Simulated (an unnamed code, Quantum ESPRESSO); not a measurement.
## Mode couplings of W (Im-3m) in a second program

Aim: mode couplings and λ of W (Im-3m) by double-delta sums in Quantum ESPRESSO.

Main program and level: the unnamed code and Quantum ESPRESSO 7.5; DFT PBE, scalar-relativistic, plane waves, PAW, in the first sound run; inputs show where later runs differ.

### Step 1. Starting point

It takes space group Im-3m (No. 229, cubic). Conventional cell: a = 3.165 Å, b = 3.165 Å, c = 3.165 Å, α = 90.00°, β = 90.00°, γ = 90.00°. W has 8 W at 2.74 Å nearest.

### Step 2. Relaxation

The structure is brought to rest under this functional.

The input, input.yaml:

```yaml
crystal:
  lattice:
    - [-1.582345, 1.582345, 1.582345]
    - [1.582345, -1.582345, 1.582345]
    - [1.582345, 1.582345, -1.582345]
  atoms:
    - { symbol: W, position: [0.0, 0.0, 0.0] }
kpoints:
  mp_grid: { grid: [14, 14, 14] }
hamiltonian:
  xc: pbe
scf:
  occupations: { method: gaussian, width: 0.1 }
output:
  forces: true
  stress: true
  eigenvalues: true
relax:
  adjacent_minimum: "off"
  f_tol: 0.005
  max_steps: 80
  cell: { stress_tol: 0.05 }
```

Run with:

```console
$ dft run input.yaml --threads 4 --pin off --max-ram 8192MiB --backend cpu --events-out ev --progress --plain --runs-dir out
```

Numbers of over 12 decimals in the logs are rounded to 6 here.

What it wrote:

```text
[the first part of the log is left out]
  E_local      = -611.534806  (includes V_loc(G=0)·N_el)
  E_nonlocal   = 0.169492
  E_hartree    = 218.648678
  E_xc         = -266.810838
  E_vxc        = -238.613152  (∫ρ·V_xc dr)
  E_paw        = -8562.357888  (= ΣΔE_a)
  E_vpaw       = -124.829049  (= ΣTr[D̂ρ^β])
  E_aug_tail   = -0.000064  (compensation charges beyond the density's cutoff)
  E_ewald      = -1612.315639
  E_smearing   = -0.003753  (= −TS)
  E_closure    = 0.000000  (closes the sum)
  Σ components = -10384.817167   (vs F -10384.817167, Δ=0.00e0)
--- Forces (eV/Å), atoms counted from 1 ---
  atom   1  W     -0.00000000    -0.00000000    -0.00000000
  max |Σ_I F_I| component: 3.08e-32 eV/Å
--- Stress (GPa, compression-positive) ---
       -0.013565      -0.000000       0.000000
       -0.000000      -0.013565      -0.000000
        0.000000       0.000000      -0.013565
  P = ⅓ Tr σ = -0.0136 GPa (-0.136 kbar)
--- Band table (eV; the first three rows and the last of 104) ---
  k-point 0: bands = ["-52.0114", "-15.6375", "-15.6375", "-15.6375", "12.6132", "20.9214", "20.9214", "20.9214", "24.3356", "24.3356", "36.6050"]
  k-point 1: bands = ["-52.0054", "-15.7022", "-15.6578", "-15.6378", "12.8540", "20.7771", "20.8875", "21.1545", "24.1124", "24.3388", "36.8041"]
  k-point 2: bands = ["-51.9883", "-15.8804", "-15.7142", "-15.6386", "13.5321", "20.3972", "20.7238", "21.8413", "23.7340", "24.3657", "37.2173"]
  k-point 103: bands = ["-51.7951", "-16.4884", "-16.4884", "-16.4884", "16.4479", "16.4479", "27.1476", "27.1476", "27.1476", "30.2280", "30.2280"]
--- Relaxed structure (4 steps of the walk, 3 accepted, 1 SCFs on fresh bases) ---
  F+E_penalty+E_count = -10384.81716744 eV   max|allowed force component| = 0.000e0 eV/Å   (the final SCF, on the basis selected at the relaxed cell)
  cell:  # Å, volume = 16.1578 Å³
    - [-1.592604, 1.592604, 1.592604]
    - [1.592604, -1.592604, 1.592604]
    - [1.592604, 1.592604, -1.592604]
  atoms:
    - { symbol: W, position: [0.0, 0.0, 0.0] }
```

It took 2.5 s on 4 threads of Arm Neoverse V1, shared host; peak memory 0.29 GiB.

Step by step:

```
step  energy less that of the first step (eV)  largest force component (eV/Å)  pressure (GPa)  volume (Å³)
   1                                   0.0000                          0.0000            6.07        15.85
   2                                   0.0337                          0.0000          -14.04        17.01
   3                                  -0.0056                          0.0000           -0.45        16.18
   4                                  -0.0056                          0.0000           -0.01        16.16
   5                                  -0.0058                          0.0000           -0.01        16.16
```

The log counts 1 steps on a newly chosen plane-wave basis, not all of them marked here; energy and pressure can jump at such steps. Relaxation step 2 was tried and not accepted.

```
conventional cell, symmetrised  before  after  change
                         a (Å)   3.165  3.185  +0.6 %
                         b (Å)   3.165  3.185  +0.6 %
                         c (Å)   3.165  3.185  +0.6 %
              volume (Å³/atom)   15.85  16.16  +2.0 %
```

Final coordinates:

```xyz
1
Lattice="-1.5926 1.5926 1.5926 1.5926 -1.5926 1.5926 1.5926 1.5926 -1.5926" Properties=species:S:1:pos:R:3 pbc="T T T"
W     0.0000    0.0000    0.0000
```

Numbers from this step:

```
pressure          : -0.01357 GPa
volume per atom   : 16.16 Å³
metallic on mesh  : yes
gap on the k-mesh : 0 eV
```

The largest force is now zero by symmetry and the largest stress component 0.014 GPa.

### Step 3. Ground state with pw.x

ph.x needs a tightly converged ground state on the same k mesh; the cell is that of the step before.

This step: DFT PBE, scalar-relativistic, plane waves, GBRV ultrasoft pseudopotentials (Quantum ESPRESSO 7.5).

The input, pw.in:

```
&CONTROL
  calculation = 'scf'
  prefix      = 'x'
  outdir      = './tmp'
  pseudo_dir  = './pseudo'
  tprnfor     = .true.
  tstress     = .true.
/
&SYSTEM
  ibrav       = 0
  nat         = 1
  ntyp        = 1
  ecutwfc     = 45.0
  ecutrho     = 360.0
  occupations = 'smearing'
  smearing    = 'fd'
  degauss     = 0.00734986
  nbnd        = 14
/
&ELECTRONS
  conv_thr    = 1.0d-11
  mixing_beta = 0.5
/
ATOMIC_SPECIES
 W     183.8400  W.upf
CELL_PARAMETERS angstrom
    -1.592603731    1.592603731    1.592603731
     1.592603731   -1.592603731    1.592603731
     1.592603731    1.592603731   -1.592603731
ATOMIC_POSITIONS crystal
 W      0.000000000   0.000000000   0.000000000
K_POINTS automatic
 12 12 12 0 0 0
```

Run with:

```console
$ OMP_NUM_THREADS=1 mpirun -n 4 pw.x -nk 4 -in pw.in > pw.x.log
```

What it wrote:

```text
Program PWSCF v.7.5

     This program is part of the open-source Quantum ESPRESSO suite
     for quantum simulation of materials; please cite
         "P. Giannozzi et al., J. Phys.:Condens. Matter 21 395502 (2009);
         "P. Giannozzi et al., J. Phys.:Condens. Matter 29 465901 (2017);
         "P. Giannozzi et al., J. Chem. Phys. 152 154105 (2020);
     in publications or presentations arising from this work. More details at

     Message from routine setup:
     using ibrav=0 with symmetry is DISCOURAGED, use correct ibrav instead

     G-vector sticks info
     --------------------
     sticks:   dense  smooth     PW     G-vecs:    dense   smooth      PW
     Sum         735     367    151                12623     4417    1157

     Using Slab Decomposition

     bravais-lattice index     =            0
     lattice parameter (alat)  =       5.2128  a.u.
     unit-cell volume          =     109.0385 (a.u.)^3
     number of atoms/cell      =            1
     number of atomic types    =            1
     number of electrons       =        14.00
     number of Kohn-Sham states=           14
     kinetic-energy cutoff     =      45.0000  Ry
     charge density cutoff     =     360.0000  Ry
     scf convergence threshold =      1.0E-11
     mixing beta               =       0.5000
     number of iterations used =            8  plain     mixing
     Exchange-correlation= SLA  PW   PBE  PBE
                           (   1   4   3   4   0   0   0)

     celldm(1)=   5.212754  celldm(2)=   0.000000  celldm(3)=   0.000000
     celldm(4)=   0.000000  celldm(5)=   0.000000  celldm(6)=   0.000000

     crystal axes: (cart. coord. in units of alat)
               a(1) = (  -0.577350   0.577350   0.577350 )
               a(2) = (   0.577350  -0.577350   0.577350 )
               a(3) = (   0.577350   0.577350  -0.577350 )

     reciprocal axes: (cart. coord. in units 2 pi/alat)
               b(1) = ( -0.000000  0.866025  0.866025 )
               b(2) = (  0.866025 -0.000000  0.866025 )
               b(3) = (  0.866025  0.866025  0.000000 )

     PseudoPot. # 1 for W  read from file:
     ./pseudo/W.upf
     Pseudo is Ultrasoft + core correction, Zval = 14.0
     Using radial grid of  923 points,  8 beta functions with:
                l(1) =   0
                l(2) =   0
                l(3) =   0
                l(4) =   1
                l(5) =   1
                l(6) =   2
                l(7) =   2
                l(8) =   3
     Q(r) pseudized with  6 coefficients,  rinner =    1.350   1.350   1.350
                                                       1.350   1.350   1.350
                                                       1.350

     atomic species   valence    mass     pseudopotential
     W                14.00   183.84000     W ( 1.00)

     48 Sym. Ops., with inversion, found

   Cartesian axes

     site n.     atom                  positions (alat units)
         1        W      tau(   1) = (   0.0000000   0.0000000   0.0000000  )

     number of k points=    72  Fermi-Dirac smearing, width (Ry)=  0.0073
                       cart. coord. in units 2pi/alat
        k(    1) = (   0.0000000   0.0000000   0.0000000), wk =   0.0011574
        k(    2) = (   0.0721688   0.0721688   0.0000000), wk =   0.0138889
        k(    3) = (   0.1443376   0.1443376   0.0000000), wk =   0.0138889
        k(    4) = (   0.2165064   0.2165064   0.0000000), wk =   0.0138889
        k(    5) = (   0.2886751   0.2886751   0.0000000), wk =   0.0138889
        k(    6) = (   0.3608439   0.3608439   0.0000000), wk =   0.0138889
        k(    7) = (  -0.4330127  -0.4330127   0.0000000), wk =   0.0069444
        k(    8) = (   0.1443376   0.0721688   0.0721688), wk =   0.0277778
        k(    9) = (   0.2165064   0.1443376   0.0721688), wk =   0.0555556
        k(   10) = (   0.2886751   0.2165064   0.0721688), wk =   0.0555556
        k(   11) = (   0.3608439   0.2886751   0.0721688), wk =   0.0555556
        k(   12) = (   0.4330127   0.3608439   0.0721688), wk =   0.0555556
        k(   13) = (   0.2886751   0.1443376   0.1443376), wk =   0.0277778
        k(   14) = (   0.3608439   0.2165064   0.1443376), wk =   0.0555556
        k(   15) = (   0.4330127   0.2886751   0.1443376), wk =   0.0555556
        k(   16) = (   0.5051815   0.3608439   0.1443376), wk =   0.0277778
[...]
k(   65) = (  -0.7216878  -0.1443376  -0.1443376), wk =   0.0092593
        k(   66) = (  -0.0000000  -0.0000000   0.5773503), wk =   0.0069444
        k(   67) = (   0.0000000  -0.0721688   0.6495191), wk =   0.0277778
        k(   68) = (  -0.8660254  -0.1443376  -0.1443376), wk =   0.0138889
        k(   69) = (  -0.7938566  -0.0721688  -0.1443376), wk =   0.0277778
        k(   70) = (   0.0000000   0.0000000   0.7216878), wk =   0.0069444
        k(   71) = (  -0.8660254  -0.0721688  -0.0721688), wk =   0.0138889
        k(   72) = (  -0.8660254  -0.8660254  -0.8660254), wk =   0.0011574

     Dense  grid:    12623 G-vectors     FFT dimensions: (  32,  32,  32)

     Smooth grid:     4417 G-vectors     FFT dimensions: (  24,  24,  24)

     Initial potential from superposition of free atoms

     starting charge      13.8997, renormalised to      14.0000

     negative rho (up, down):  6.437E-02 0.000E+00
     Starting wfcs are   13 randomized atomic wfcs +    1 random wfcs

     Self-consistent Calculation

     iteration #  1     ecut=    45.00 Ry     beta= 0.50
     Davidson diagonalization with overlap
     ethr =  1.00E-02,  avg # of iterations =  3.9

     Threshold (ethr) on eigenvalues was too large:
     Diagonalizing with lowered threshold

     Davidson diagonalization with overlap
     ethr =  4.14E-04,  avg # of iterations =  1.2

     negative rho (up, down):  6.579E-02 0.000E+00

     total energy              =    -159.13539058 Ry
     estimated scf accuracy    <       0.05857017 Ry

     iteration #  2     ecut=    45.00 Ry     beta= 0.50
     Davidson diagonalization with overlap
     ethr =  4.18E-04,  avg # of iterations =  1.8

     negative rho (up, down):  6.744E-02 0.000E+00

     total energy              =    -159.14147947 Ry
     estimated scf accuracy    <       0.00323684 Ry

     iteration #  3     ecut=    45.00 Ry     beta= 0.50
     Davidson diagonalization with overlap
     ethr =  2.31E-05,  avg # of iterations =  1.8

     negative rho (up, down):  6.837E-02 0.000E+00

     total energy              =    -159.14182309 Ry
     estimated scf accuracy    <       0.00029546 Ry

[...]
k =-0.4330-0.4330 0.0000 (   546 PWs)   bands (ev):

   -51.9045 -16.8267 -16.0132 -15.6252  16.0357  18.7114  22.8001  24.2845
    25.2437  28.1749  32.9529  33.6117  38.6649  44.0829

          k = 0.1443 0.0722 0.0722 (   563 PWs)   bands (ev):

   -52.0042 -15.8674 -15.6766 -15.6411  13.5903  20.5412  20.6602  21.9796
    23.7024  24.5062  37.3692  38.1760  38.4784  43.9457

          k = 0.2165 0.1443 0.0722 (   565 PWs)   bands (ev):

   -51.9776 -16.1266 -15.7657 -15.6508  14.6595  20.0111  20.2853  23.2216
    23.4868  24.7030  37.6134  38.7880  39.7423  43.2323

          k = 0.2887 0.2165 0.0722 (   560 PWs)   bands (ev):

   -51.9468 -16.4115 -15.8780 -15.6543  15.7535  19.4496  20.1595  23.7021
    24.9051  24.9669  36.1813  37.5114  41.6222  42.7216

          k = 0.3608 0.2887 0.0722 (   560 PWs)   bands (ev):

   -51.9200 -16.6495 -15.9754 -15.6569  16.2539  19.0253  20.9011  24.1246
    25.1406  26.8468  34.4226  35.3518  40.4105  44.1847

          k = 0.4330 0.3608 0.0722 (   554 PWs)   bands (ev):

   -51.9045 -16.7834 -16.0309 -15.6583  16.2808  18.8004  22.0155  24.2189
    25.4427  28.3213  32.8634  34.2146  38.6817  44.2600

          k = 0.2887 0.1443 0.1443 (   560 PWs)   bands (ev):

   -51.9509 -16.3487 -15.8515 -15.6931  15.7672  19.6416  19.8040  23.3899
    24.8211  25.0628  36.7994  38.4028  40.4966  41.6444

          k = 0.3608 0.2165 0.1443 (   558 PWs)   bands (ev):

   -51.9241 -16.5459 -15.9794 -15.7122  16.6837  19.1986  19.9144  23.6884
    25.1981  26.8329  34.8638  37.2174  39.5860  41.9000

          k = 0.4330 0.2887 0.1443 (   554 PWs)   bands (ev):

   -51.9045 -16.6786 -16.0866 -15.7199  16.9214  18.9749  20.6915  24.0651
    25.3604  28.7623  32.8135  35.6231  38.4316  43.6390

          k = 0.5052 0.3608 0.1443 (   550 PWs)   bands (ev):

   -51.8973 -16.7250 -16.1275 -15.7220  16.9036  18.9046  21.2085  24.1021
    25.6305  29.7206  31.7162  35.0101  37.9507  43.9937

          k = 0.4330 0.2165 0.2165 (   553 PWs)   bands (ev):

[...]
k =-0.0000-0.0000 0.1443 (   567 PWs)   bands (ev):

[...]
k = 0.0000-0.0722 0.2165 (   572 PWs)   bands (ev):

[...]
k = 0.0000-0.1443 0.2887 (   566 PWs)   bands (ev):

[...]
k = 0.0722-0.0722 0.2887 (   565 PWs)   bands (ev):

[...]
k =-0.0000-0.2165 0.3608 (   557 PWs)   bands (ev):

[...]
k = 0.0722-0.1443 0.3608 (   564 PWs)   bands (ev):

[...]
k = 0.0000-0.2887 0.4330 (   551 PWs)   bands (ev):

[...]
k = 0.0722-0.2165 0.4330 (   555 PWs)   bands (ev):

[...]
k = 0.1443-0.1443 0.4330 (   560 PWs)   bands (ev):

[...]
k =-0.8660-0.3608-0.3608 (   548 PWs)   bands (ev):

[...]
k =-0.7939-0.2887-0.3608 (   555 PWs)   bands (ev):

[...]
k =-0.7217-0.2165-0.3608 (   558 PWs)   bands (ev):

[...]
k =-0.7217-0.2887-0.2887 (   558 PWs)   bands (ev):

[...]
k =-0.6495-0.2165-0.2887 (   561 PWs)   bands (ev):

[...]
k = 0.2887 0.2887 0.2887 (   559 PWs)   bands (ev):

[...]
k = 0.3608 0.3608 0.2887 (   551 PWs)   bands (ev):

[...]
k = 0.4330 0.4330 0.2887 (   552 PWs)   bands (ev):

[...]
k = 0.0000 0.0000 0.2887 (   555 PWs)   bands (ev):

[...]
k = 0.4330 0.3608 0.3608 (   542 PWs)   bands (ev):

[...]
k = 0.0000-0.0722 0.3608 (   562 PWs)   bands (ev):

[...]
k =-0.0000-0.1443 0.4330 (   561 PWs)   bands (ev):

[...]
k = 0.0722-0.0722 0.4330 (   562 PWs)   bands (ev):

[...]
k = 0.0000-0.2165 0.5052 (   556 PWs)   bands (ev):

[...]
k = 0.0722-0.1443 0.5052 (   557 PWs)   bands (ev):

[...]
k =-0.8660-0.2887-0.2887 (   562 PWs)   bands (ev):

[...]
k =-0.7939-0.2165-0.2887 (   554 PWs)   bands (ev):

[...]
k =-0.7217-0.1443-0.2887 (   555 PWs)   bands (ev):

[...]
k =-0.7217-0.2165-0.2165 (   555 PWs)   bands (ev):

[...]
k = 0.4330 0.4330 0.4330 (   544 PWs)   bands (ev):

[...]
k = 0.0000 0.0000 0.4330 (   570 PWs)   bands (ev):

[...]
k =-0.0000-0.0722 0.5052 (   554 PWs)   bands (ev):

[...]
k = 0.0000-0.1443 0.5774 (   557 PWs)   bands (ev):

[...]
k = 0.0722-0.0722 0.5774 (   558 PWs)   bands (ev):

[...]
k =-0.8660-0.2165-0.2165 (   552 PWs)   bands (ev):

[...]
k =-0.7939-0.1443-0.2165 (   550 PWs)   bands (ev):

[...]
k =-0.7217-0.1443-0.1443 (   541 PWs)   bands (ev):

   -51.8445 -16.4947 -16.4947 -16.1086  17.7006  17.7006  21.2947  25.5777
[...]
k =-0.0000-0.0000 0.5774 (   558 PWs)   bands (ev):

   -51.8608 -16.4211 -16.2506 -16.2506  17.7618  17.8661  23.0844  23.0844
[...]
k = 0.0000-0.0722 0.6495 (   550 PWs)   bands (ev):

   -51.8424 -16.5104 -16.3286 -16.2740  17.3459  17.5615  23.4857  23.6255
[...]
k =-0.8660-0.1443-0.1443 (   546 PWs)   bands (ev):

   -51.8357 -16.5588 -16.3567 -16.2659  17.1640  17.4590  23.5054  23.6814
    27.4428  29.9645  31.5760  33.8569  41.2412  43.2197

          k =-0.7939-0.0722-0.1443 (   547 PWs)   bands (ev):

   -51.8304 -16.5111 -16.4318 -16.2903  17.0684  17.1880  23.4931  25.3523
    26.6635  29.8957  32.2491  32.8504  40.8805  43.8133

          k = 0.0000 0.0000 0.7217 (   542 PWs)   bands (ev):

   -51.8252 -16.4645 -16.4082 -16.4082  16.8517  16.9916  25.2664  25.2664
    26.5997  28.4537  32.9425  32.9425  39.5700  44.0599

          k =-0.8660-0.0722-0.0722 (   550 PWs)   bands (ev):

   -51.8188 -16.4918 -16.4376 -16.4130  16.6962  16.7488  25.7281  25.8396
    27.2768  30.2201  30.8970  31.7312  39.1809  44.3379

          k =-0.8660-0.8660-0.8660 (   586 PWs)   bands (ev):

   -51.8127 -16.4680 -16.4680 -16.4680  16.5059  16.5059  27.2166  27.2166
    27.2166  30.2711  30.2711  30.2711  37.9439  44.9120

     the Fermi energy is    22.1060 ev

!    total energy              =    -159.14183906 Ry
     estimated scf accuracy    <          3.4E-12 Ry
     smearing contrib. (-TS)   =      -0.00116373 Ry
     internal energy E=F+TS    =    -159.14067533 Ry

     The total energy is F=E-TS. E is the sum of the following terms:
     one-electron contribution =     -15.31243234 Ry
     hartree contribution      =      15.91163662 Ry
     xc contribution           =     -41.23686585 Ry
     ewald contribution        =    -118.50301376 Ry

     convergence has been achieved in   9 iterations

     negative rho (up, down):  6.811E-02 0.000E+00

     Forces acting on atoms (cartesian axes, Ry/au):

     atom    1 type  1   force =     0.00000000    0.00000000    0.00000000

     Total force =     0.000000     Total SCF correction =     0.000000

     Computing stress (Cartesian axis) and pressure

     negative rho (up, down):  6.811E-02 0.000E+00
          total   stress  (Ry/bohr**3)                   (kbar)     P=      -20.61
  -0.00014008  -0.00000000  -0.00000000          -20.61       -0.00       -0.00
  -0.00000000  -0.00014008  -0.00000000           -0.00      -20.61       -0.00
  -0.00000000  -0.00000000  -0.00014008           -0.00       -0.00      -20.61

     Writing all to output data dir ./tmp/x.save/ :
     XML data file, charge density, pseudopotentials, collected wavefunctions

   JOB DONE.
```

This step gave:

```
pressure : -2.061 GPa
```

With these potentials, mesh and smearing the cell is at -2.1 GPa, so it is not at its own rest, or the cutoff leaves a Pulay stress.

(Part 1 of 5 ends here.)

[Logs are printed without paths, hosts, clocks, repeated set-up lines and the standing remarks that a program may print on its own settings, such as how far it seeks lower states.]

[Hosts, paths, dates, database ids (printed as entryN), source tags and the programs' standing remarks are cut or masked in the printed files.]
